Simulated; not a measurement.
# KFeBr3 (cubic perovskite) (Pm-3m): Hubbard U and Hund's J by constrained RPA, part 2 of 3

How strongly is the local Coulomb interaction screened in KFeBr3 (cubic perovskite) (Pm-3m)?

Non-magnetic LDA, then constrained RPA, plane waves, PAW.

So far: The starting structure; LDA bands and orbital weights.

The structure was built from a prototype and need not be the compound's stable phase.

**3. Constrained RPA: Fe d, bands v3 to c2, 4×4×4 mesh, medium accuracy**

Constrained RPA screens the interaction with every transition except those inside the target bands, which a later many-body model would treat itself.

This step: constrained RPA on LDA, plane waves, PAW.

Input file input.yaml:

```yaml
crystal:
  lattice:
    - [0.0, 0.0, -4.86441326]
    - [0.0, -4.86441326, 0.0]
    - [-4.86441326, 0.0, 0.0]
  atoms:
    - { symbol: K, position: [0.0, 0.0, 0.0] }
    - { symbol: Fe, position: [0.5, 0.5, 0.5] }
    - { symbol: Br, position: [0.5, 0.5, 0.0] }
    - { symbol: Br, position: [0.5, 0.0, 0.5] }
    - { symbol: Br, position: [0.0, 0.5, 0.5] }
kpoints:
  mp_grid: { grid: [6, 6, 6] }
hamiltonian:
  xc: lda
scf:
  occupations: { method: gaussian, width: 0.08 }
  n_extra_bands: 19
  max_iter: 150
  lower_state_search: "off"
output:
  crpa:
    kmesh: [4, 4, 4]
    target_bands: [v3, c2]
    projections: [{ species: Fe, l: d, shell: 3 }]
  local_orbitals:
    kmesh: [8, 8, 8]
    orbitals: [{ species: Fe, l: d, shell: 3 }]
    window: { bands: [v3, c2] }
    seedname: lo
```

Run with:

```bash
> dft run input.yaml --threads 4 --pin off --max-ram 9216MiB --backend cpu --events-out ev --progress --plain --runs-dir out
```

Numbers of over 12 decimals in the logs are rounded to 6 here.

Log:

```text
[...]
Crystal: 5 atoms, lattice volume = 115.104 Å³
Basis set: ecut = 420 eV, 2301 PW (Γ)
Bands: 42, of which v1, the nominal top of the filled ones, is band 23 counted from 1 (22 counted from 0)
Symmetry: 48 space group operations
[...]
k-points: 20 of 216
[...]
SCF iter   1: F=—  HF=-14001.060230 eV  |F-HF|=—  |Δ(HF+E_count)|=         —  Δρ=7.30e-3  dr2=6.24e-2  ethr=1.77e-3  ⟨swp⟩=6.3  Hψ=4113  notcnv=0  defer=138
[...]
SCF iter   8: F=-14001.049096 eV  HF=-14001.049096 eV  |F-HF|=2.24e-9  |Δ(HF+E_count)|=   5.85e-8  Δρ=2.20e-6  dr2=6.34e-9  ethr=2.17e-10  ⟨swp⟩=10.8  Hψ=4006  notcnv=0
SCF 1 converged in 8 iterations: F = -14001.049096 eV  dr2 = 6.34e-9
[...]
NSCF: frozen V_eff on 38 k-points
[...]
cRPA screening: q 1/64
cRPA screening: q 2/64
cRPA screening: q 8/64 (q-point 3)
cRPA screening: q 11/64 (q-point 6)
cRPA screening: q 23/64 (q-point 7)
cRPA screening: q 35/64 (q-point 11)
cRPA screening: q 38/64 (q-point 22)
cRPA screening: q 46/64 (q-point 23)
cRPA screening: q 58/64 (q-point 27)
cRPA screening: q 64/64 (q-point 43)
SCF converged after 8 iterations
Free energy (F): -14001.049096 eV
[...]
Internal energy: -14001.006437 eV  (E = F + TS)
E sigma→0 (E₀):  -14001.027766 eV
Entropy (-TS):   -0.042659 eV (-8.532 meV/atom)
Fermi energy:    6.839182 eV
[...]
--- Band table (eV; the first three rows and the last of 20) ---
  k-point 0: bands = [... 19 lower, 5.0290, 5.8671, 5.8671, 5.8671, 6.2777, 6.2777, 9.2334, 10.2083, ... 15 higher]
  k-point 1: bands = [... 19 lower, 4.8552, 5.8732, 6.2337, 6.2337, 6.2800, 6.6724, 9.6806, 10.8066, ... 15 higher]
  k-point 2: bands = [... 19 lower, 4.7431, 5.8855, 6.2835, 6.6790, 6.6790, 6.9933, 10.8909, 11.7305, ... 15 higher]
  k-point 19: bands = [... 19 lower, 5.6151, 6.9131, 6.9131, 6.9131, 9.2979, 9.2979, 10.5905, 11.7825, ... 15 higher]
--- cRPA (band scheme, projected local orbitals): target bands 21..25 (1-based), 5 Wannier function(s), 4×4×4 mesh, 50 bands' worth read of 55 solved, ecut_chi 136.0 eV, v(q+G=0) probe_charge, pair densities all_electron ---
  bands read: the sum over 50 bands ends inside a degenerate multiplet in 4 slots, whose members it reads at an even weight; the widest, k=0: bands 50 to 52 (counted from 1) at 1/3 each
  χ-basis size per q: N_G = 388..437
  window electrons = 6.0000, filled by tetrahedron_uncorrected; constrained ε̄⁻¹(q = 0, 0) head = 0.237776; min gauge Gram eig = 0.5513
  Kanamori averages over each shell's own Wannier functions (sites counted from 0, functions from 1):
    Site 1, 3D, 5 of 5 d orbitals (Wannier functions 1, 2, 3, 4, 5; wannier90's mr 1, 2, 3, 4, 5):
      screened: U = 3.5430 eV, U' = 2.6520 eV, J = 0.4358 eV
      screened d-shell averages: U_bar = F0 = 2.8302 eV, J_bar = 0.6140 eV
      screened, to within: U = 3.9e-3 eV, U' = 3.9e-3 eV, J = 6.0e-4 eV
      screened d-shell averages, to within: U_bar = 2.9e-3 eV, J_bar = 8.4e-4 eV
      bare: V = 17.4403 eV, V' = 16.2463 eV, J = 0.5627 eV
      bare d-shell averages: V_bar = F0 = 16.4851 eV, J_bar = 0.8015 eV
  Hermiticity witness max|P − P†| over intra, direct and exchange elements: 8.88e-15 eV (screened), 3.55e-15 eV (bare)
  Reality witness max|Im| over intra, direct and exchange elements: 3.60e-19 eV (screened), 2.00e-18 eV (bare)
```

Wall time 2.4 min (4 threads of Arm Neoverse V2, shared host); peak memory 0.78 GiB.

Numbers from this step:

* U: 3.543 eV
* U prime (inter-orbital): 2.652 eV
* J: 0.4358 eV
* bare V: 17.44 eV
* bare J: 0.5627 eV
* stated bound on U: 0.003867 eV
* U over bare V: 0.2031
* electrons in the window: 6.000
* head of the constrained inverse dielectric matrix: 0.2378
* least eigenvalue of the projection's overlap: 0.5513
* target functions: 5
* bands in the sums: 50
* r.m.s. miss of the model bands: 0.001700 eV
* width of the target bands: 3.431 eV
* weight of the projected orbitals in the window: 0.8029

On the Fe d shell, screening brings the on-site interaction from 17.4 eV down to U = 3.54 eV.

Kanamori averages over each shell's functions. Crpa shells, by row:

| site | element | shell | orbitals | U (eV) | U' (eV) | J (eV) | bare V (eV) | bare V' (eV) | bare J (eV) | bound on U (eV) |
| --- | --- | --- | --- | --- | --- | --- | --- | --- | --- | --- |
| 2 | Fe | 3D | 5 | 3.543 | 2.652 | 0.4358 | 17.44 | 16.25 | 0.5627 | 0.003867 |

Density-density elements U_iijj, eV. U matrix, by row:

| orbital | Fe2 dz2 | Fe2 dxz | Fe2 dyz | Fe2 dx2-y2 | Fe2 dxy |
| --- | --- | --- | --- | --- | --- |
| Fe2 dz2 | 3.242 | 2.777 | 2.777 | 2.296 | 2.444 |
| Fe2 dxz | 2.777 | 3.743 | 2.743 | 2.555 | 2.743 |
| Fe2 dyz | 2.777 | 2.743 | 3.743 | 2.555 | 2.743 |
| Fe2 dx2-y2 | 2.296 | 2.555 | 2.555 | 3.242 | 2.888 |
| Fe2 dxy | 2.444 | 2.743 | 2.743 | 2.888 | 3.743 |

Exchange elements U_ijji, eV. J matrix, by row:

| orbital | Fe2 dz2 | Fe2 dxz | Fe2 dyz | Fe2 dx2-y2 | Fe2 dxy |
| --- | --- | --- | --- | --- | --- |
| Fe2 dz2 | - | 0.345 | 0.345 | 0.473 | 0.506 |
| Fe2 dxz | 0.345 | - | 0.498 | 0.453 | 0.498 |
| Fe2 dyz | 0.345 | 0.498 | - | 0.453 | 0.498 |
| Fe2 dx2-y2 | 0.473 | 0.453 | 0.453 | - | 0.291 |
| Fe2 dxy | 0.506 | 0.498 | 0.498 | 0.291 | - |

Projected local orbitals of the target window. The electronic bands at the labelled points (eV, zero at the Fermi level; # counts the bands kept):

| point | #1 | #2 | #3 | #4 | #5 |
| --- | --- | --- | --- | --- | --- |
| Γ | -0.97 | -0.97 | -0.97 | -0.56 | -0.56 |
| halfway | -0.96 | -0.56 | -0.36 | -0.36 | 0.03 |
| X | -0.95 | -0.55 | 0.01 | 0.01 | 0.24 |
| halfway | -0.37 | -0.32 | -0.03 | 0.00 | 1.30 |
| M | -0.28 | -0.01 | -0.01 | 0.02 | 2.44 |
| halfway | -0.36 | -0.36 | -0.36 | -0.27 | 0.84 |
| Γ | -0.97 | -0.97 | -0.97 | -0.56 | -0.56 |
| halfway | -0.34 | -0.25 | -0.25 | 0.81 | 0.81 |
| R | 0.07 | 0.07 | 0.07 | 2.46 | 2.46 |
| halfway | -0.27 | -0.04 | 0.00 | 0.73 | 1.49 |
| X | -0.95 | -0.55 | 0.01 | 0.01 | 0.24 |
| jump to R | 0.07 | 0.07 | 0.07 | 2.46 | 2.46 |
| halfway | 0.00 | 0.00 | 0.04 | 0.94 | 2.45 |
| M | -0.28 | -0.01 | -0.01 | 0.02 | 2.44 |

The same for Kohn-Sham, solved directly:

| point | #1 | #2 | #3 | #4 | #5 |
| --- | --- | --- | --- | --- | --- |
| Γ | -0.97 | -0.97 | -0.97 | -0.56 | -0.56 |
| X | -0.95 | -0.55 | 0.01 | 0.01 | 0.24 |
| M | -0.28 | -0.01 | -0.01 | 0.02 | 2.44 |
| Γ | -0.97 | -0.97 | -0.97 | -0.56 | -0.56 |
| R | 0.07 | 0.07 | 0.07 | 2.46 | 2.46 |
| X | -0.95 | -0.55 | 0.01 | 0.01 | 0.24 |
| R | 0.07 | 0.07 | 0.07 | 2.46 | 2.46 |
| M | -0.28 | -0.01 | -0.01 | 0.02 | 2.44 |

The first set of electronic bands as a text plot (rows in eV):

```
    2.4 |              **                    ****         *******
    2.2 |             *                          *
    2.1 |                *                        *
    2.0 |            *                      *    *
    1.8 |                                          *       *
    1.7 |           *     *                *
    1.5 |                                         * *
    1.4 |                                                   *
    1.2 |                  **            **
    1.1 |                                          * *
    1.0 |          *                                         *
    0.8 |                    *          *             *
    0.7 |         *                                 *
    0.5 |                                              *
    0.4 |                     *        *             *  *
    0.2 |      ***                                       *    *
    0.1 |   ***                *     **      ******       *****
    0.0 |      ************                **    ********* ******
   -0.2 |  * **     **    ***   *   *   ***        *            *
   -0.3 | * *     **************       **           *  *
   -0.5 |*       * *          * ** *   *             *  *
   -0.6 |******** *            *  *  **               *  *
   -0.8 | *                     *   *                  *
   -0.9 |*********               ***                    **
         Γ      X      M          Γ            R        X|R     M
```

Onsite levels, by row:

| orbital | level less Fermi level (eV) |
| --- | --- |
| Fe2 dz2 | 0.6555 |
| Fe2 dxz | -0.22 |
| Fe2 dyz | -0.22 |
| Fe2 dx2-y2 | 0.6555 |
| Fe2 dxy | -0.22 |

Largest distinct elements between sites. Hoppings, by row:

| from | to | cell | distance (Å) | t (eV) |
| --- | --- | --- | --- | --- |
| Fe2 dz2 | Fe2 dz2 | 1 0 0 | 4.864 | -0.4634 |
| Fe2 dx2-y2 | Fe2 dx2-y2 | 0 0 1 | 4.864 | -0.3502 |
| Fe2 dx2-y2 | Fe2 dz2 | 0 0 1 | 4.864 | 0.1961 |
| Fe2 dz2 | Fe2 dz2 | 0 -1 0 | 4.864 | -0.1237 |
| Fe2 dxz | Fe2 dxz | 0 0 1 | 4.864 | -0.1045 |
| Fe2 dx2-y2 | Fe2 dx2-y2 | 0 -1 -1 | 6.879 | 0.0928 |
| Fe2 dz2 | Fe2 dz2 | -1 0 1 | 6.879 | 0.0614 |
| Fe2 dyz | Fe2 dyz | -1 1 0 | 6.879 | -0.0555 |
| Fe2 dz2 | Fe2 dx2-y2 | -1 0 1 | 6.879 | -0.0544 |
| Fe2 dz2 | Fe2 dz2 | -2 0 0 | 9.729 | -0.0358 |
| Fe2 dz2 | Fe2 dz2 | 0 1 -1 | 6.879 | -0.0328 |
| Fe2 dx2-y2 | Fe2 dx2-y2 | 0 0 -2 | 9.729 | -0.0266 |

**4. Constrained RPA: Fe d + anion p, bands v12 to c2, 4×4×4 mesh, medium accuracy**

input.yaml, the sections that differ from step 3:

```yaml
output:
  crpa:
    kmesh: [4, 4, 4]
    target_bands: [v12, c2]
    projections: [{ species: Fe, l: d, shell: 3 }, { species: Br, l: p, shell: 4 }]
  local_orbitals:
    kmesh: [8, 8, 8]
    orbitals: [{ species: Fe, l: d, shell: 3 }, { species: Br, l: p, shell: 4 }]
    window: { bands: [v12, c2] }
    seedname: lo
# crystal, kpoints, hamiltonian, scf: as in step 3
```

Log:

```text
[...]
Crystal: 5 atoms, lattice volume = 115.104 Å³
Basis set: ecut = 420 eV, 2301 PW (Γ)
Bands: 42, of which v1, the nominal top of the filled ones, is band 23 counted from 1 (22 counted from 0)
Symmetry: 48 space group operations
[...]
k-points: 20 of 216
[...]
SCF iter   1: F=—  HF=-14001.060230 eV  |F-HF|=—  |Δ(HF+E_count)|=         —  Δρ=7.30e-3  dr2=6.24e-2  ethr=1.77e-3  ⟨swp⟩=6.3  Hψ=4113  notcnv=0  defer=138
[...]
SCF iter   8: F=-14001.049096 eV  HF=-14001.049096 eV  |F-HF|=2.24e-9  |Δ(HF+E_count)|=   5.85e-8  Δρ=2.20e-6  dr2=6.34e-9  ethr=2.17e-10  ⟨swp⟩=10.8  Hψ=4006  notcnv=0
SCF 1 converged in 8 iterations: F = -14001.049096 eV  dr2 = 6.34e-9
[...]
cRPA screening: q 1/64
cRPA screening: q 2/64
cRPA screening: q 8/64 (q-point 3)
cRPA screening: q 11/64 (q-point 6)
cRPA screening: q 17/64 (q-point 7)
cRPA screening: q 29/64 (q-point 8)
cRPA screening: q 35/64 (q-point 11)
cRPA screening: q 38/64 (q-point 22)
cRPA screening: q 40/64 (q-point 23)
cRPA screening: q 46/64 (q-point 24)
cRPA screening: q 52/64 (q-point 27)
cRPA screening: q 58/64 (q-point 28)
cRPA screening: q 64/64 (q-point 43)
SCF converged after 8 iterations
Free energy (F): -14001.049096 eV
[...]
Internal energy: -14001.006437 eV  (E = F + TS)
E sigma→0 (E₀):  -14001.027766 eV
Entropy (-TS):   -0.042659 eV (-8.532 meV/atom)
Fermi energy:    6.839182 eV
[...]
--- Band table (eV; the first three rows and the last of 20) ---
  k-point 0: bands = [... 19 lower, 5.0290, 5.8671, 5.8671, 5.8671, 6.2777, 6.2777, 9.2334, 10.2083, ... 15 higher]
  k-point 1: bands = [... 19 lower, 4.8552, 5.8732, 6.2337, 6.2337, 6.2800, 6.6724, 9.6806, 10.8066, ... 15 higher]
  k-point 2: bands = [... 19 lower, 4.7431, 5.8855, 6.2835, 6.6790, 6.6790, 6.9933, 10.8909, 11.7305, ... 15 higher]
  k-point 19: bands = [... 19 lower, 5.6151, 6.9131, 6.9131, 6.9131, 9.2979, 9.2979, 10.5905, 11.7825, ... 15 higher]
[...]
χ-basis size per q: N_G = 388..437
[...]
Each shell's averages of U are screened by what lies outside the whole window alone: parameters of one model of all the shells.
[...]
screened: U = 6.9842 eV, U' = 5.7659 eV, J = 0.6084 eV
      screened, to within: U = 1.3e-2 eV, U' = 1.3e-2 eV, J = 8.8e-4 eV
      bare: V = 21.9491 eV, V' = 20.4418 eV, J = 0.7460 eV
    Site 2, 4P, 3 of 3 p orbitals (Wannier functions 6, 7, 8; wannier90's mr 1, 2, 3):
      screened: U = 5.0692 eV, U' = 4.1488 eV, J = 0.4389 eV
      screened, to within: U = 5.2e-3 eV, U' = 5.2e-3 eV, J = 5.9e-4 eV
      bare: V = 12.0935 eV, V' = 10.7056 eV, J = 0.6609 eV
    Site 3, 4P, 3 of 3 p orbitals (Wannier functions 9, 10, 11; wannier90's mr 1, 2, 3):
      screened: U = 5.0692 eV, U' = 4.1488 eV, J = 0.4389 eV
      screened, to within: U = 5.2e-3 eV, U' = 5.2e-3 eV, J = 5.9e-4 eV
      bare: V = 12.0935 eV, V' = 10.7056 eV, J = 0.6609 eV
    Site 4, 4P, 3 of 3 p orbitals (Wannier functions 12, 13, 14; wannier90's mr 1, 2, 3):
      screened: U = 5.0692 eV, U' = 4.1488 eV, J = 0.4389 eV
      screened, to within: U = 5.2e-3 eV, U' = 5.2e-3 eV, J = 5.9e-4 eV
      bare: V = 12.0935 eV, V' = 10.7056 eV, J = 0.6609 eV
[...]
```

Elapsed: 6.7 min, on 4 threads; peak memory 0.97 GiB.

This step gave:

| Property | Result |
| --- | --- |
| U | 6.984 eV |
| U prime (inter-orbital) | 5.766 eV |
| J | 0.6084 eV |
| bare V | 21.95 eV |
| bare J | 0.7460 eV |
| stated bound on U | 0.01253 eV |
| U over bare V | 0.3182 |
| electrons in the window | 24.00 |
| head of the constrained inverse dielectric matrix | 0.3234 |
| least eigenvalue of the projection's overlap | 0.6567 |
| target functions | 14 |
| bands in the sums | 50 |
| r.m.s. miss of the model bands | 2.81e-4 eV |
| width of the target bands | 9.891 eV |
| weight of the projected orbitals in the window | 0.9599 |

On the Fe d shell, screening brings the on-site interaction from 21.9 eV down to U = 6.98 eV.

Kanamori averages over each shell's functions. Crpa shells, by row:

| site | element | shell | orbitals | U (eV) | U' (eV) | J (eV) | bare V (eV) | bare V' (eV) | bare J (eV) | bound on U (eV) |
| --- | --- | --- | --- | --- | --- | --- | --- | --- | --- | --- |
| 2 | Fe | 3D | 5 | 6.984 | 5.766 | 0.6084 | 21.95 | 20.44 | 0.746 | 0.01253 |
| 3 | Br | 4P | 3 | 5.069 | 4.149 | 0.4389 | 12.09 | 10.71 | 0.6609 | 0.005187 |
| 4 | Br | 4P | 3 | 5.069 | 4.149 | 0.4389 | 12.09 | 10.71 | 0.6609 | 0.005187 |
| 5 | Br | 4P | 3 | 5.069 | 4.149 | 0.4389 | 12.09 | 10.71 | 0.6609 | 0.005187 |

Density-density elements U_iijj, eV. U matrix, by row:

| orbital | Fe2 dz2 | Fe2 dxz | Fe2 dyz | Fe2 dx2-y2 | Fe2 dxy | Br3 pz | Br3 px | Br3 py | Br4 pz | Br4 px | Br4 py | Br5 pz | Br5 px | Br5 py |
| --- | --- | --- | --- | --- | --- | --- | --- | --- | --- | --- | --- | --- | --- | --- |
| Fe2 dz2 | 7.223 | 6.036 | 6.036 | 5.69 | 5.549 | 1.864 | 2.147 | 1.854 | 1.864 | 1.854 | 2.147 | 2.354 | 1.98 | 1.98 |
| Fe2 dxz | 6.036 | 6.825 | 5.575 | 5.711 | 5.575 | 1.954 | 2.268 | 1.924 | 1.819 | 1.819 | 2.074 | 2.268 | 1.954 | 1.924 |
| Fe2 dyz | 6.036 | 5.575 | 6.825 | 5.711 | 5.575 | 1.819 | 2.074 | 1.819 | 1.954 | 1.924 | 2.268 | 2.268 | 1.924 | 1.954 |
| Fe2 dx2-y2 | 5.69 | 5.711 | 5.711 | 7.223 | 6.199 | 1.935 | 2.285 | 1.944 | 1.935 | 1.944 | 2.285 | 2.078 | 1.819 | 1.819 |
| Fe2 dxy | 5.549 | 5.575 | 5.575 | 6.199 | 6.825 | 1.924 | 2.268 | 1.954 | 1.924 | 1.954 | 2.268 | 2.074 | 1.819 | 1.819 |
| Br3 pz | 1.864 | 1.954 | 1.819 | 1.935 | 1.924 | 5.16 | 4.096 | 4.254 | 1.328 | 1.391 | 1.379 | 1.448 | 1.493 | 1.391 |
| Br3 px | 2.147 | 2.268 | 2.074 | 2.285 | 2.268 | 4.096 | 4.887 | 4.096 | 1.379 | 1.448 | 1.468 | 1.468 | 1.448 | 1.379 |
| Br3 py | 1.854 | 1.924 | 1.819 | 1.944 | 1.954 | 4.254 | 4.096 | 5.16 | 1.391 | 1.493 | 1.448 | 1.379 | 1.391 | 1.328 |
| Br4 pz | 1.864 | 1.819 | 1.954 | 1.935 | 1.924 | 1.328 | 1.379 | 1.391 | 5.16 | 4.254 | 4.096 | 1.448 | 1.391 | 1.493 |
| Br4 px | 1.854 | 1.819 | 1.924 | 1.944 | 1.954 | 1.391 | 1.448 | 1.493 | 4.254 | 5.16 | 4.096 | 1.379 | 1.328 | 1.391 |
| Br4 py | 2.147 | 2.074 | 2.268 | 2.285 | 2.268 | 1.379 | 1.468 | 1.448 | 4.096 | 4.096 | 4.887 | 1.468 | 1.379 | 1.448 |
| Br5 pz | 2.354 | 2.268 | 2.268 | 2.078 | 2.074 | 1.448 | 1.468 | 1.379 | 1.448 | 1.379 | 1.468 | 4.887 | 4.096 | 4.096 |
| Br5 px | 1.98 | 1.954 | 1.924 | 1.819 | 1.819 | 1.493 | 1.448 | 1.391 | 1.391 | 1.328 | 1.379 | 4.096 | 5.16 | 4.254 |
| Br5 py | 1.98 | 1.924 | 1.954 | 1.819 | 1.819 | 1.391 | 1.379 | 1.328 | 1.493 | 1.391 | 1.448 | 4.096 | 4.254 | 5.16 |

[end of part 2 of 3]

[Paths, hosts, dates, memory and timing lines, banners, echoed tables and standing remarks are left out of the program output.]

[Logs are printed without paths, hosts, clocks, repeated set-up lines and the standing remarks that a program may print on its own settings, such as how far it seeks lower states.]

[Runs of the session that timed out or met a known fault of the program may be left out.]

[Hosts, paths, dates, database ids (printed as entryN), source tags and the programs' standing remarks are cut or masked in the printed files.]
